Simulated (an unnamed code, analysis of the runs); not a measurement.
# From contact to tunnelling in a linear Ti-Zn chain

Aim: how does the conductance of a linear Ti-Zn chain fall as one bond is opened?

Main program and level: unnamed code; DFT PBE, plane waves, PAW; relaxation of a chain's period, in the first sound run; inputs show where later runs differ.

Report form: the programs' logs are mostly left out.

In doubt: warnings of the run leave room for a lower electronic state (steps 4, 5), so energies may not be the lowest and differences between runs may mislead.

## Step 1: Starting point

The cell holds 2 atoms: 1 Ti and 1 Zn. Cell: a = 7.500 Å, b = 7.500 Å, c = 5.471 Å, α = 90.0°, β = 90.0°, γ = 90.0°. Vacuum lies along a and b. The structure's axis is c.

## Step 2: The relaxed wire

Band widths follow the bond lengths, so the chain is relaxed first. The atoms and the third cell vector are free; the box across stays fixed as vacuum. Moments are seeded so that a magnetic state can form if it lies lower. A Fermi-Dirac smearing is set since the result may be a metal. The pressure printed is a third of the stress's trace over the whole box, vacuum included; only the stress along the axis is relaxed.

Contents of input.yaml:

```yaml
crystal:
  lattice:
    - [7.5, 0.0, 0.0]
    - [0.0, 7.5, 0.0]
    - [0.0, 0.0, 5.4708]
  atoms:
    - { symbol: Ti, position: [0.5, 0.5, 0.0], spin: 2.0 }
    - { symbol: Zn, position: [0.5, 0.5, 0.5], spin: 0.5 }
magnetization:
  spin_polarized: true
kpoints:
  mp_grid: { grid: [1, 1, 15] }
scf:
  occupations: { method: fermi_dirac, width: 0.05 }
hamiltonian:
  xc: pbe
relax:
  cell: { fix: [a, b, alpha, beta, gamma] }
  max_steps: 60
```

Launch:

```bash
$ dft run input.yaml --threads 4 --pin off --max-ram 8192MiB --backend cpu --events-out ev --progress --plain --runs-dir out
```

Run time: 5.4 s. Hardware: 4 threads of Arm Neoverse V2, shared host; peak memory 0.61 GiB.

Little changed from the start: no atom moved by 0.005 Å and no cell edge by 0.1 %.

Numbers from this step:

```yaml
energy_at_zero_smearing: -5813.7469 eV
total_moment: 3.188 μB
absolute_moment: 3.196 μB
cell_length_along_the_wire: 5.471 Å
```

Site moment by atom:

| atom | site moment (μB) |
| --- | --- |
| Ti1 | 1.98 |
| Zn2 | 0.07 |

The cell's length comes to 5.471 Å with an absolute moment of 3.20 μB a cell.

## Step 3: The wire at its relaxed period

This step: DFT PBE, plane waves, PAW; channels and complex bands of a perfect chain (unnamed code).

At the relaxed period the Bloch states of the perfect chain are found at each energy: those that move forward count the open channels, and those that decay describe how a disturbance dies away inside the wire itself. An energy step of 0.035 eV is under the 0.039 eV that the program asks for its thermal average at 300 K.

input.yaml, the sections that differ from step 2:

```yaml
crystal:
  lattice:
    - [7.5, 0.0, 0.0]
    - [0.0, 7.5, 0.0]
    - [0.0, 0.0, 5.4708]
  atoms:
    - { symbol: Ti, position: [0.5, 0.5, 0.0], spin: 1.98 }
    - { symbol: Zn, position: [0.5, 0.5, 0.5], spin: 0.07 }
output:
  transmission:
    e_range: [-2, 2]
    de: 0.035
    kmesh: [1, 1]
    reduced_basis: true
    leads: [[0, 0]]
# magnetization, kpoints, scf, hamiltonian: as in step 2
# relax: removed
```

Elapsed: 78 s, on 4 threads; peak memory 0.69 GiB; 4.8 min of CPU time.

This step gave:

| Property | Result |
| --- | --- |
| energy at zero smearing | -5813.7641 eV |
| total moment | 3.156 μB |
| absolute moment | 3.160 μB |
| channels at the energy nearest the Fermi level, spin up | 1 |
| channels at the energy nearest the Fermi level, spin down | 1 |
| conductance of the lead as this run defines it | 1.048 G₀ |
| band gap | 0 eV |

Table of open channels of the lead by energy, zero at the Fermi level:

| energy (eV) | spin up | spin down |
| --- | --- | --- |
| -2.00 | 0 | 0 |
| -1.90 | 0 | 0 |
| -1.79 | 0 | 0 |
| -1.69 | 1 | 0 |
| -1.58 | 1 | 0 |
| -1.48 | 1 | 0 |
| -1.37 | 1 | 0 |
| -1.23 | 1 | 0 |
| -1.12 | 1 | 0 |
| -1.02 | 1 | 0 |
| -0.92 | 1 | 0 |
| -0.81 | 1 | 1 |
| -0.70 | 1 | 1 |
| -0.60 | 1 | 1 |
| -0.49 | 2 | 1 |
| -0.39 | 2 | 1 |
| -0.28 | 3 | 1 |
| -0.18 | 3 | 1 |
| -0.07 | 2 | 1 |
| -0.01 | 1 | 1 |
| 0.07 | 1 | 1 |
| 0.17 | 1 | 1 |
| 0.28 | 2 | 1 |
| 0.38 | 2 | 1 |
| 0.48 | 1 | 1 |
| 0.59 | 1 | 1 |
| 0.69 | 1 | 1 |
| 0.80 | 1 | 1 |
| 0.91 | 1 | 2 |
| 1.01 | 3 | 2 |
| 1.11 | 2 | 2 |
| 1.22 | 2 | 2 |
| 1.36 | 2 | 4 |
| 1.47 | 2 | 1 |
| 1.57 | 2 | 1 |
| 1.68 | 2 | 2 |
| 1.78 | 2 | 0 |
| 1.89 | 2 | 0 |
| 1.99 | 2 | 1 |

Spin up; the slowest values at each energy, most degenerate partners merged, listed up to 1.5 1/Å. Table of Im kz of the slowest decaying states by energy, zero at the Fermi level:

| energy (eV) | decay 1 (Å⁻¹) | decay 2 (Å⁻¹) | decay 3 (Å⁻¹) | decay 4 (Å⁻¹) |
| --- | --- | --- | --- | --- |
| -2.000 | 0.100 | 0.702 | 0.748 | 1.05 |
| -1.790 | 0.0209 | 0.660 | 0.711 | 1.01 |
| -1.615 | 0.621 | 0.676 | 0.979 | 1.08 |
| -1.405 | 0.568 | 0.628 | 0.937 | 1.04 |
| -1.195 | 0.505 | 0.574 | 0.892 | 1.00 |
| -0.985 | 0.427 | 0.509 | 0.842 | 0.955 |
| -0.810 | 0.345 | 0.443 | 0.794 | 0.907 |
| -0.600 | 0.190 | 0.337 | 0.721 | 0.834 |
| -0.390 | 0.140 | 0.603 | 0.729 | 1.04 |
| -0.215 | 0.195 | 0.6 | 1.02 | 1.02 |
| -0.005 | 0.0924 | 0.332 | 0.676 | 0.953 |
| 0.205 | 0.167 | 0.347 | 0.826 | 0.865 |
| 0.415 | 0.0304 | 0.184 | 0.594 | 0.731 |
| 0.590 | 0.0936 | 0.233 | 0.416 | 0.685 |
| 0.800 | 0.0555 | 0.0634 | 0.655 | 0.794 |
| 1.010 | 0.798 | 0.891 | 0.932 | 0.942 |
| 1.185 | 0.0645 | 0.862 | 0.902 | 0.921 |
| 1.395 | 0.0924 | 0.911 | 0.915 | 0.923 |
| 1.605 | 0.108 | 0.866 | 0.876 | 0.894 |
| 1.815 | 0.117 | 0.705 | 0.835 | 0.855 |

Spin down; the slowest values at each energy, most degenerate partners merged, listed up to 1.5 1/Å. Table of Im kz of the slowest decaying states by energy, zero at the Fermi level:

| energy (eV) | decay 1 (Å⁻¹) | decay 2 (Å⁻¹) | decay 3 (Å⁻¹) | decay 4 (Å⁻¹) |
| --- | --- | --- | --- | --- |
| -2.000 | 0.216 | 0.925 | 0.949 | 1.09 |
| -1.790 | 0.207 | 0.903 | 0.928 | 1.06 |
| -1.615 | 0.194 | 0.882 | 0.908 | 1.03 |
| -1.405 | 0.173 | 0.856 | 0.884 | 0.997 |
| -1.195 | 0.142 | 0.827 | 0.857 | 0.962 |
| -0.985 | 0.0945 | 0.796 | 0.828 | 0.926 |
| -0.810 | 0.767 | 0.801 | 0.895 | 1.08 |
| -0.600 | 0.729 | 0.766 | 0.857 | 1.05 |
| -0.390 | 0.686 | 0.726 | 0.816 | 1.02 |
| -0.215 | 0.646 | 0.690 | 0.779 | 0.991 |
| -0.005 | 0.591 | 0.640 | 0.732 | 0.959 |
| 0.205 | 0.526 | 0.582 | 0.681 | 0.926 |
| 0.415 | 0.446 | 0.512 | 0.622 | 0.890 |
| 0.590 | 0.359 | 0.440 | 0.566 | 0.858 |
| 0.800 | 0.195 | 0.322 | 0.481 | 0.818 |
| 1.010 | 0.0698 | 0.353 | 0.773 | 0.881 |
| 1.185 | 0.172 | 0.732 | 0.842 | 0.881 |
| 1.395 | 0.675 | 0.739 | 0.826 | 0.862 |
| 1.605 | 0.103 | 0.110 | 0.311 | 0.547 |
| 1.815 | 0.0562 | 0.100 | 0.188 | 0.405 |

By hand: the program gives 1.4437 × 10^14 S/m² over the cell's cross-section of 56.25 Å² = 5.625 × 10^-19 m², so one cell conducts 8.121 × 10^-5 S. Divided by G0 = 2e²/h = 7.748 × 10^-5 S this is 1.05 G0, a resistance of 12.3 kΩ.

At the computed energy nearest the Fermi level there are 1 spin-up and 1 spin-down channels, and the thermal average gives 1.05 G₀.

## Step 4: Transmission between the leads, stretch of the bond -0.2 Å

This step: DFT PBE, plane waves, PAW; transmission of a junction in a chain (unnamed code).

System of this step: linear Ti-Zn chain. The cell holds 12 atoms: 6 Ti and 6 Zn. Its edges and angles: a = 7.500 Å, b = 7.500 Å, c = 32.625 Å, α = 90.0°, β = 90.0°, γ = 90.0°. Vacuum lies along a and b. The structure's axis is c.

The cell is now read as a scatterer between two semi-infinite leads, named by two sites one period apart. The scattering states in its self-consistent potential are matched to the leads' states at each energy. One point across is taken, as for a wire in vacuum.

Contents of input.yaml:

```yaml
crystal:
  lattice:
    - [7.5, 0.0, 0.0]
    - [0.0, 7.5, 0.0]
    - [0.0, 0.0, 32.6248]
  atoms:
    - { symbol: Ti, position: [0.5, 0.5, 0.0], spin: 1.98 }
    - { symbol: Zn, position: [0.5, 0.5, 0.083844192], spin: 0.07 }
    - { symbol: Ti, position: [0.5, 0.5, 0.167688384], spin: 1.98 }
    - { symbol: Zn, position: [0.5, 0.5, 0.251532576], spin: 0.07 }
    - { symbol: Ti, position: [0.5, 0.5, 0.335376769], spin: 1.98 }
    - { symbol: Zn, position: [0.5, 0.5, 0.419220961], spin: 0.07 }
    - { symbol: Ti, position: [0.5, 0.5, 0.496934847], spin: 1.98 }
    - { symbol: Zn, position: [0.5, 0.5, 0.580779039], spin: 0.07 }
    - { symbol: Ti, position: [0.5, 0.5, 0.664623231], spin: 1.98 }
    - { symbol: Zn, position: [0.5, 0.5, 0.748467424], spin: 0.07 }
    - { symbol: Ti, position: [0.5, 0.5, 0.832311616], spin: 1.98 }
    - { symbol: Zn, position: [0.5, 0.5, 0.916155808], spin: 0.07 }
magnetization:
  spin_polarized: true
kpoints:
  mp_grid: { grid: [1, 1, 4] }
scf:
  occupations: { method: fermi_dirac, width: 0.05 }
hamiltonian:
  xc: pbe
output:
  transmission:
    e_range: [-2, 2]
    de: 0.035
    kmesh: [1, 1]
    reduced_basis: true
    leads: [[10, 0]]
  dos: { projected: true, e_range: [-4, 3] }
  write_potential: true
  write_density: true
  volumetric_format: npy
```

Elapsed: 11 min, on 4 threads; peak memory 3.9 GiB; 41 min of CPU time.

Numbers from this step:

```
energy at zero smearing                                       : -34882.5478 eV
total moment                                                  : 18.82 μB
absolute moment                                               : 18.85 μB
transmission at the energy nearest the Fermi level, spin up   : 0.5966
transmission at the energy nearest the Fermi level, spin down : 0.9619
channels at the energy nearest the Fermi level, spin up       : 2
step of the lead's Hamiltonian                                : 120.3 meV
conductance of the lead as this run defines it                : 1.690 G₀
conductance of the junction                                   : 0.7663 G₀
```

Table of transmission by energy, zero at the Fermi level:

| energy (eV) | spin up | spin down |
| --- | --- | --- |
| -2.000 | 0 | 0 |
| -1.790 | 0 | 0 |
| -1.615 | 0.989 | 0 |
| -1.405 | 0.995 | 0 |
| -1.195 | 0.997 | 0 |
| -0.985 | 0.997 | 0 |
| -0.810 | 0.997 | 0 |
| -0.600 | 0.996 | 0.959 |
| -0.390 | 0.987 | 0.886 |
| -0.215 | 0.0119 | 0.910 |
| -0.005 | 0.597 | 0.962 |
| 0.205 | 0.0672 | 0.989 |
| 0.240 | 0.666 | 0.990 |
| 0.415 | 0.711 | 0.991 |
| 0.590 | 0.885 | 0.987 |
| 0.800 | 0.977 | 0.992 |
| 1.010 | 2.91 | 0.936 |
| 1.045 | 2.92 | 0.913 |
| 1.150 | 1.85 | 1.83 |
| 1.185 | 1.85 | 1.57 |
| 1.395 | 1.93 | 1.95 |
| 1.605 | 1.96 | 0.804 |
| 1.815 | 1.90 | 0.00391 |

Open channels of the lead against energy, zero at the Fermi level:

| energy (eV) | spin up | spin down |
| --- | --- | --- |
| -1.790 | 0 | 0 |
| -1.615 | 1 | 0 |
| -1.405 | 1 | 0 |
| -1.195 | 1 | 0 |
| -0.985 | 1 | 0 |
| -0.810 | 1 | 0 |
| -0.600 | 1 | 1 |
| -0.390 | 1 | 1 |
| -0.215 | 1 | 1 |
| -0.005 | 2 | 1 |
| 0.205 | 2 | 1 |
| 0.415 | 2 | 1 |
| 0.590 | 2 | 1 |
| 0.800 | 1 | 2 |
| 1.010 | 3 | 2 |
| 1.185 | 2 | 3 |
| 1.395 | 2 | 2 |
| 1.605 | 2 | 1 |
| 1.815 | 2 | 2 |

Projected DOS an atom over height of the atomic layer and energy from the Fermi level. Layers: Ti Zn Ti Zn Ti Zn Ti Zn Ti Zn Ti Zn (hydrogen named only where alone); broadened by a Gaussian of 0.15 eV, since few k-points sample the long cell.

Values in states/eV, 22 rows by 12 columns, each cell a mean:
```
2.20 0.03 2.20 0.04 2.12 0.03 2.02 0.04 2.27 0.03 2.23 0.02
1.97 0.04 3.28 0.05 1.93 0.04 1.98 0.05 3.30 0.04 1.98 0.04
2.93 0.07 3.45 0.07 2.61 0.07 3.04 0.07 3.40 0.06 2.89 0.06
3.10 0.08 2.69 0.10 3.22 0.09 2.99 0.09 2.66 0.08 3.14 0.09
2.60 0.08 2.05 0.10 2.93 0.13 2.24 0.10 2.00 0.08 2.65 0.13
2.70 0.10 3.02 0.08 2.50 0.15 3.18 0.08 3.06 0.10 2.68 0.12
6.21 0.13 5.27 0.11 5.77 0.09 6.58 0.11 5.34 0.13 6.24 0.07
4.31 0.11 4.80 0.10 4.86 0.12 4.00 0.09 4.73 0.11 4.30 0.10
1.17 0.08 1.74 0.09 1.26 0.10 1.04 0.08 1.73 0.08 1.14 0.10
0.61 0.06 0.61 0.08 0.55 0.07 0.46 0.07 0.61 0.06 0.52 0.08
0.29 0.05 0.28 0.06 0.28 0.05 0.25 0.06 0.30 0.05 0.29 0.06
0.34 0.05 0.32 0.05 0.35 0.05 0.31 0.05 0.37 0.04 0.39 0.04
0.46 0.03 0.49 0.03 0.50 0.03 0.42 0.03 0.44 0.03 0.45 0.03
0.20 0.01 0.22 0.00 0.23 0.00 0.18 0.01 0.18 0.01 0.18 0.01
0.01 0.00 0.01 0.00 0.01 0.00 0.01 0.00 0.01 0.00 0.01 0.00
0.00 0.00 0.00 0.00 0.00 0.00 0.00 0.00 0.00 0.00 0.00 0.00
0.00 0.00 0.00 0.00 0.00 0.00 0.00 0.00 0.00 0.00 0.00 0.00
0.00 0.10 0.01 0.10 0.01 0.18 0.01 0.14 0.01 0.11 0.00 0.13
0.05 0.63 0.05 0.58 0.06 0.93 0.05 0.70 0.06 0.64 0.05 0.84
0.21 1.32 0.16 1.21 0.22 1.26 0.20 1.23 0.18 1.34 0.21 1.48
0.47 1.72 0.44 1.80 0.45 1.35 0.46 1.75 0.45 1.66 0.48 1.63
0.48 1.25 0.50 1.51 0.43 0.96 0.47 1.39 0.54 1.26 0.42 1.15
```
Columns: height of the atomic layer (Å) from 0 to 29.9; rows upwards: energy from the Fermi level (eV) from -3.98 to 1.47.

Site moment by atom:

| atom | site moment (μB) |
| --- | --- |
| Ti1 | 1.98 |
| Zn2 | 0.06 |
| Ti3 | 1.97 |
| Zn4 | 0.06 |
| Ti5 | 1.97 |
| Zn6 | 0.08 |
| Ti7 | 1.86 |
| Zn8 | 0.06 |
| Ti9 | 1.97 |
| Zn10 | 0.06 |
| Ti11 | 1.98 |
| Zn12 | 0.07 |

By hand: the program gives 1.0555 × 10^14 S/m² over the cell's cross-section of 56.25 Å² = 5.625 × 10^-19 m², so one cell conducts 5.937 × 10^-5 S. Divided by G0 = 2e²/h = 7.748 × 10^-5 S this is 0.766 G0, a resistance of 16.8 kΩ.

The conductance is 0.766 G₀, with 2 spin-up and 1 spin-down channels open in the lead. The lead's Hamiltonian steps by 120.3 meV, which the program calls too much for a lead. The largest term of the program's error estimate is 39 %.

## Step 5: The open system, stretch of the bond 0.3 Å

The bond is now opened by 0.3 Å, the other bonds kept.

The cell differs from the one that the last finished run ended in (c 32.625 → 33.125 Å).

input.yaml, the sections that differ from step 4:

```yaml
crystal:
  lattice:
    - [7.5, 0.0, 0.0]
    - [0.0, 7.5, 0.0]
    - [0.0, 0.0, 33.1248]
  atoms:
    - { symbol: Ti, position: [0.5, 0.5, 0.0], spin: 1.98 }
    - { symbol: Zn, position: [0.5, 0.5, 0.082578612], spin: 0.07 }
    - { symbol: Ti, position: [0.5, 0.5, 0.165157224], spin: 1.98 }
    - { symbol: Zn, position: [0.5, 0.5, 0.247735835], spin: 0.07 }
    - { symbol: Ti, position: [0.5, 0.5, 0.330314447], spin: 1.98 }
    - { symbol: Zn, position: [0.5, 0.5, 0.412893059], spin: 0.07 }
    - { symbol: Ti, position: [0.5, 0.5, 0.504528329], spin: 1.98 }
    - { symbol: Zn, position: [0.5, 0.5, 0.587106941], spin: 0.07 }
    - { symbol: Ti, position: [0.5, 0.5, 0.669685553], spin: 1.98 }
    - { symbol: Zn, position: [0.5, 0.5, 0.752264165], spin: 0.07 }
    - { symbol: Ti, position: [0.5, 0.5, 0.834842776], spin: 1.98 }
    - { symbol: Zn, position: [0.5, 0.5, 0.917421388], spin: 0.07 }
# magnetization, kpoints, scf, hamiltonian, output: as in step 4
```

Run time: 11 min. Hardware: 4 threads; peak memory 3.9 GiB.

Numbers from this step:

* energy at zero smearing: -34882.5707 eV
* total moment: 18.67 μB
* absolute moment: 18.70 μB
* transmission at the energy nearest the Fermi level, spin up: 0.5443
* transmission at the energy nearest the Fermi level, spin down: 0.9940
* step of the lead's Hamiltonian: 121 meV
* conductance of the lead as this run defines it: 1.684 G₀
* conductance of the junction: 0.7599 G₀

The transmission by energy, zero at the Fermi level:

| energy (eV) | spin up | spin down |
| --- | --- | --- |
| -2.00 | 0 | 0 |
| -1.90 | 0 | 0 |
| -1.79 | 0 | 0 |
| -1.69 | 0.918 | 0 |
| -1.58 | 0.945 | 0 |
| -1.48 | 0.962 | 0 |
| -1.37 | 0.974 | 0 |
| -1.23 | 0.982 | 0 |
| -1.12 | 0.984 | 0 |
| -1.02 | 0.985 | 0 |
| -0.92 | 0.985 | 0 |
| -0.81 | 0.985 | 0 |
| -0.70 | 0.986 | 0.967 |
| -0.60 | 0.987 | 0.988 |
| -0.49 | 0.989 | 0.953 |
| -0.39 | 0.951 | 0.941 |
| -0.28 | 0.0281 | 0.952 |
| -0.18 | 0.918 | 0.972 |
| -0.07 | 0.622 | 0.988 |
| -0.01 | 0.544 | 0.994 |
| 0.07 | 0.409 | 0.997 |
| 0.17 | 0.0839 | 0.997 |
| 0.28 | 0.117 | 0.996 |
| 0.38 | 1.20 | 0.994 |
| 0.48 | 0.849 | 0.993 |
| 0.59 | 0.929 | 0.992 |
| 0.69 | 0.987 | 0.993 |
| 0.80 | 0.995 | 0.996 |
| 0.91 | 0.963 | 0.995 |
| 0.97 | 2.82 | 0.988 |
| 1.01 | 2.58 | 0.997 |
| 1.11 | 1.65 | 0.104 |
| 1.22 | 1.64 | 1.79 |
| 1.36 | 1.78 | 1.05 |
| 1.47 | 1.84 | 0.975 |
| 1.57 | 1.88 | 0.796 |
| 1.68 | 1.90 | 0.472 |
| 1.78 | 1.88 | 0.0503 |
| 1.89 | 1.84 | 0.0158 |
| 1.99 | 1.83 | 0.258 |

Projected DOS an atom over height of the atomic layer and energy from the Fermi level. Layers: Ti Zn Ti Zn Ti Zn Ti Zn Ti Zn Ti Zn (hydrogen named only where alone); broadened by a Gaussian of 0.15 eV, since few k-points sample the long cell.

Values in states/eV, 22 rows by 12 columns, each cell a mean:
```
2.24 0.02 2.27 0.03 2.59 0.03 2.50 0.02 2.21 0.03 2.23 0.03
1.94 0.04 1.99 0.04 3.32 0.04 2.15 0.03 2.07 0.04 3.30 0.05
2.90 0.06 2.89 0.06 3.15 0.06 2.43 0.06 2.84 0.07 3.38 0.07
3.17 0.09 3.11 0.09 2.65 0.08 3.22 0.08 3.10 0.09 2.70 0.08
2.66 0.12 2.62 0.09 2.02 0.08 2.93 0.12 2.68 0.09 2.03 0.09
2.63 0.13 2.75 0.09 2.98 0.08 2.32 0.14 2.69 0.09 3.07 0.09
6.18 0.07 6.20 0.12 5.62 0.11 5.98 0.08 6.29 0.11 5.21 0.13
4.33 0.09 4.34 0.11 4.81 0.10 4.56 0.11 4.19 0.10 4.77 0.11
1.19 0.10 1.11 0.08 1.47 0.09 1.24 0.10 1.12 0.09 1.77 0.08
0.53 0.09 0.51 0.06 0.56 0.07 0.64 0.07 0.50 0.08 0.69 0.05
0.27 0.06 0.30 0.05 0.30 0.06 0.34 0.05 0.27 0.06 0.28 0.05
0.35 0.04 0.44 0.04 0.36 0.06 0.44 0.04 0.39 0.05 0.28 0.06
0.49 0.02 0.44 0.02 0.37 0.03 0.47 0.02 0.50 0.02 0.51 0.02
0.19 0.00 0.15 0.01 0.12 0.01 0.17 0.00 0.19 0.00 0.21 0.00
0.01 0.00 0.01 0.00 0.01 0.00 0.01 0.00 0.01 0.00 0.01 0.00
0.00 0.00 0.00 0.00 0.00 0.00 0.00 0.00 0.00 0.00 0.00 0.00
0.00 0.00 0.00 0.00 0.00 0.00 0.00 0.00 0.00 0.00 0.00 0.00
0.01 0.15 0.00 0.14 0.00 0.14 0.01 0.13 0.00 0.10 0.00 0.10
0.05 0.88 0.06 0.77 0.05 0.85 0.08 0.86 0.05 0.65 0.05 0.63
0.21 1.47 0.24 1.35 0.21 1.82 0.29 1.53 0.22 1.29 0.17 1.31
0.45 1.56 0.47 1.56 0.54 1.87 0.46 1.56 0.46 1.74 0.44 1.69
0.52 1.23 0.42 1.16 0.56 1.15 0.44 1.27 0.45 1.30 0.53 1.41
```
Columns: height of the atomic layer (Å) from 0 to 30.4 (not evenly spaced); rows upwards: energy from the Fermi level (eV) from -3.98 to 1.47.

Site moment by atom:

| atom | site moment (μB) |
| --- | --- |
| Ti1 | 1.98 |
| Zn2 | 0.07 |
| Ti3 | 1.97 |
| Zn4 | 0.06 |
| Ti5 | 1.98 |
| Zn6 | 0.04 |
| Ti7 | 1.98 |
| Zn8 | 0.08 |
| Ti9 | 1.98 |
| Zn10 | 0.06 |
| Ti11 | 1.97 |
| Zn12 | 0.06 |

The conductance is 0.760 G₀, with 2 spin-up and 1 spin-down channels open in the lead. The conductance is 0.99 times that of the last run that gave one. The lead's Hamiltonian steps by 121.0 meV, which the program calls too much for a lead. The largest term of the program's error estimate is 26 %.

## Step 6: Landauer integrals

This step: Landauer integrals over the computed T(E), interpolated linearly between its energies (analysis of the runs above).

Conductance and thermopower are moments of T(E) over the thermal window; sliding the window along E stands for a gate that leaves T(E) rigid.

This step gave:

```
conductance at 300 K, interpolated from T(E) : 0.7585 G₀
thermopower at 300 K                         : 7.687 μV/K
Lorenz number over L0                        : 0.9730
spin polarisation of the transmission        : -29.95 %
```

T(E) held rigid; rough near sharp steps of T(E). The conductance at 300 K by shift of the leads' level:

| shift of the leads' level (eV) | conductance at 300 K (G₀) |
| --- | --- |
| -1.65 | 0.447 |
| -1.55 | 0.474 |
| -1.45 | 0.482 |
| -1.40 | 0.485 |
| -1.30 | 0.489 |
| -1.20 | 0.491 |
| -1.10 | 0.492 |
| -1.05 | 0.493 |
| -0.95 | 0.494 |
| -0.85 | 0.533 |
| -0.75 | 0.856 |
| -0.65 | 0.981 |
| -0.60 | 0.984 |
| -0.50 | 0.971 |
| -0.40 | 0.933 |
| -0.30 | 0.701 |
| -0.20 | 0.694 |
| -0.15 | 0.818 |
| -0.05 | 0.792 |
| 0.05 | 0.712 |
| 0.15 | 0.582 |
| 0.20 | 0.539 |
| 0.30 | 0.650 |
| 0.40 | 0.909 |
| 0.50 | 0.926 |
| 0.60 | 0.901 |
| 0.65 | 0.824 |
| 0.75 | 0.973 |
| 0.85 | 1.02 |
| 0.95 | 1.43 |
| 1.05 | 1.49 |
| 1.10 | 1.22 |
| 1.20 | 1.45 |
| 1.30 | 1.40 |
| 1.40 | 1.56 |
| 1.45 | 1.54 |
| 1.55 | 1.36 |
| 1.65 | 1.22 |

T(E) held rigid; rough near sharp steps of T(E). The thermopower at 300 K by shift of the leads' level:

| shift of the leads' level (eV) | thermopower at 300 K (μV/K) |
| --- | --- |
| -1.65 | -15.6 |
| -1.55 | -1.94 |
| -1.40 | -0.760 |
| -1.30 | -0.451 |
| -1.20 | -0.232 |
| -1.10 | -0.0959 |
| -0.95 | -1.17 |
| -0.85 | -21.4 |
| -0.75 | -24.2 |
| -0.65 | -2.41 |
| -0.50 | 1.50 |
| -0.40 | 7.41 |
| -0.30 | 31.3 |
| -0.15 | -9.69 |
| -0.05 | 5.40 |
| 0.05 | 11.2 |
| 0.15 | 14.0 |
| 0.30 | -28.1 |
| 0.40 | -6.59 |
| 0.50 | -2.14 |
| 0.65 | 2.53 |
| 0.75 | -6.99 |
| 0.85 | -8.90 |
| 0.95 | -28.6 |
| 1.10 | 16.9 |
| 1.20 | -15.2 |
| 1.30 | 4.88 |
| 1.40 | -5.97 |
| 1.55 | 7.02 |
| 1.65 | 14.6 |

The two levels move by half the bias each and T(E) is held rigid. Table of current from the zero-bias T(E) by bias:

| bias (V) | current from the zero-bias T(E) (μA) |
| --- | --- |
| 0.000 | 0 |
| 0.100 | 5.86 |
| 0.200 | 11.6 |
| 0.300 | 17.2 |
| 0.400 | 22.3 |
| 0.500 | 26.9 |
| 0.600 | 31.6 |
| 0.700 | 37.5 |
| 0.800 | 44.4 |
| 0.900 | 51.6 |
| 1.000 | 58.9 |
| 1.100 | 66.3 |
| 1.200 | 73.6 |
| 1.300 | 80.8 |
| 1.400 | 87.8 |
| 1.500 | 95.0 |
| 1.600 | 102 |
| 1.700 | 108 |
| 1.800 | 114 |
| 1.900 | 121 |
| 2.000 | 129 |

By hand, Mott's formula: S = −(π²k²T/3e) d ln T/dE, and π²k²T/3e = 7.33 μV/K × eV at 300 K. The computed T is 1.61 at -0.075 eV and 1.41 at +0.065 eV (both spins added), so d ln T/dE ≈ -0.966 per eV and S ≈ 7.08 μV/K, against 7.69 from the integrals.

The thermopower is 7.69 μV/K. The Lorenz ratio is 0.97, where the Wiedemann-Franz law gives 1. Moving the level by up to 0.1 eV either way gives 2.6 to 15 μV/K.

(Part 1 of 2 ends here.)

[Logs are printed without paths, hosts, clocks, repeated set-up lines and the standing remarks that a program may print on its own settings, such as how far it seeks lower states.]

[Hosts, paths, dates, database ids (printed as entryN), source tags and the programs' standing remarks are cut or masked in the printed files.]
